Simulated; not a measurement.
Entries from a set of simulations; values are calculated unless marked as measured.

```
! title: Work function of Ba(111): what the settings cost and change
! method: plane-wave DFT, PBE, built-in PAW (and 8 further levels or steps)
! program: unnamed code
! settings of one run: metal Ba, face 111, setting PBE, built-in PAW (420 eV)
! cost: 11 runs, 58 min in all on 4 threads of Arm Neoverse N1, shared host (the runs of this entry)
! notes: The program’s warnings: xc potential rough in thin density. The ladder’s slabs use the tabulated experimental lattice constant (two decimals; a low-temperature value for the alkali metals).
! work function, PBE, built-in PAW (420 eV): 2.394 eV
! work function, LDA, built-in PAW (420 eV): 2.554 eV
! work function, RPBE, built-in PAW (420 eV): 2.295 eV
! work function, r2SCAN, built-in PAW (500 eV): 2.379 eV
! work function, PBE, all layers relaxed: 2.366 eV
! work function, PBE with spin-orbit coupling (420 eV): 2.395 eV
CELL_PARAMETERS angstrom
7.09935 0.00000 0.00000
3.54968 6.14822 0.00000
0.00000 0.00000 32.49149
ATOMIC_POSITIONS crystal
Ba 0.66667 0.66667 0.27700
Ba 0.00000 0.00000 0.32160
Ba 0.33333 0.33333 0.36620
Ba 0.66667 0.66667 0.41080
Ba 0.00000 0.00000 0.45540
Ba 0.33333 0.33333 0.50000
Ba 0.66667 0.66667 0.54460
Ba 0.00000 0.00000 0.58920
Ba 0.33333 0.33333 0.63380
Ba 0.66667 0.66667 0.67840
Ba 0.00000 0.00000 0.72300
```

```
! title: Work function of Mo(110): what the settings cost and change
! method: plane-wave DFT, PBE, built-in PAW (and 8 further levels or steps)
! program: unnamed code
! settings of one run: metal Mo, face 110, setting PBE, built-in PAW (420 eV)
! cost: 11 runs, 63 min in all on 4 threads of Arm Neoverse N1, shared host (the runs of this entry)
! notes: The program’s warnings: xc potential rough in thin density. The ladder’s slabs use the tabulated experimental lattice constant (two decimals; a low-temperature value for the alkali metals).
! work function, PBE, built-in PAW (420 eV): 4.660 eV
! work function, LDA, built-in PAW (420 eV): 4.956 eV
! work function, RPBE, built-in PAW (420 eV): 4.509 eV
! work function, r2SCAN, built-in PAW (500 eV): 4.701 eV
! work function, LDA, norm-conserving (1088 eV): 4.957 eV
! work function, PBE, all layers relaxed: 4.564 eV
! work function, PBE with spin-orbit coupling (420 eV): 4.662 eV
CELL_PARAMETERS angstrom
2.22739 -1.57500 0.00000
2.22739 1.57500 0.00000
0.00000 0.00000 31.36432
ATOMIC_POSITIONS crystal
Mo 0.00000 0.00000 0.28695
Mo 0.50000 0.50000 0.35797
Mo 0.00000 0.00000 0.42898
Mo 0.50000 0.50000 0.50000
Mo 0.00000 0.00000 0.57102
Mo 0.50000 0.50000 0.64203
Mo 0.00000 0.00000 0.71305
```

[Logs are printed without paths, hosts, clocks, repeated set-up lines and the standing remarks that a program may print on its own settings, such as how far it seeks lower states.]

[Hosts, paths, dates, database ids (printed as entryN), source tags and the programs' standing remarks are cut or masked in the printed files.]

[Maps of the electrostatic potential energy from the program leave out the sawtooth potential of an applied field or a dipole correction, so their vacuum need not be flat; planar profiles and work functions include it.]
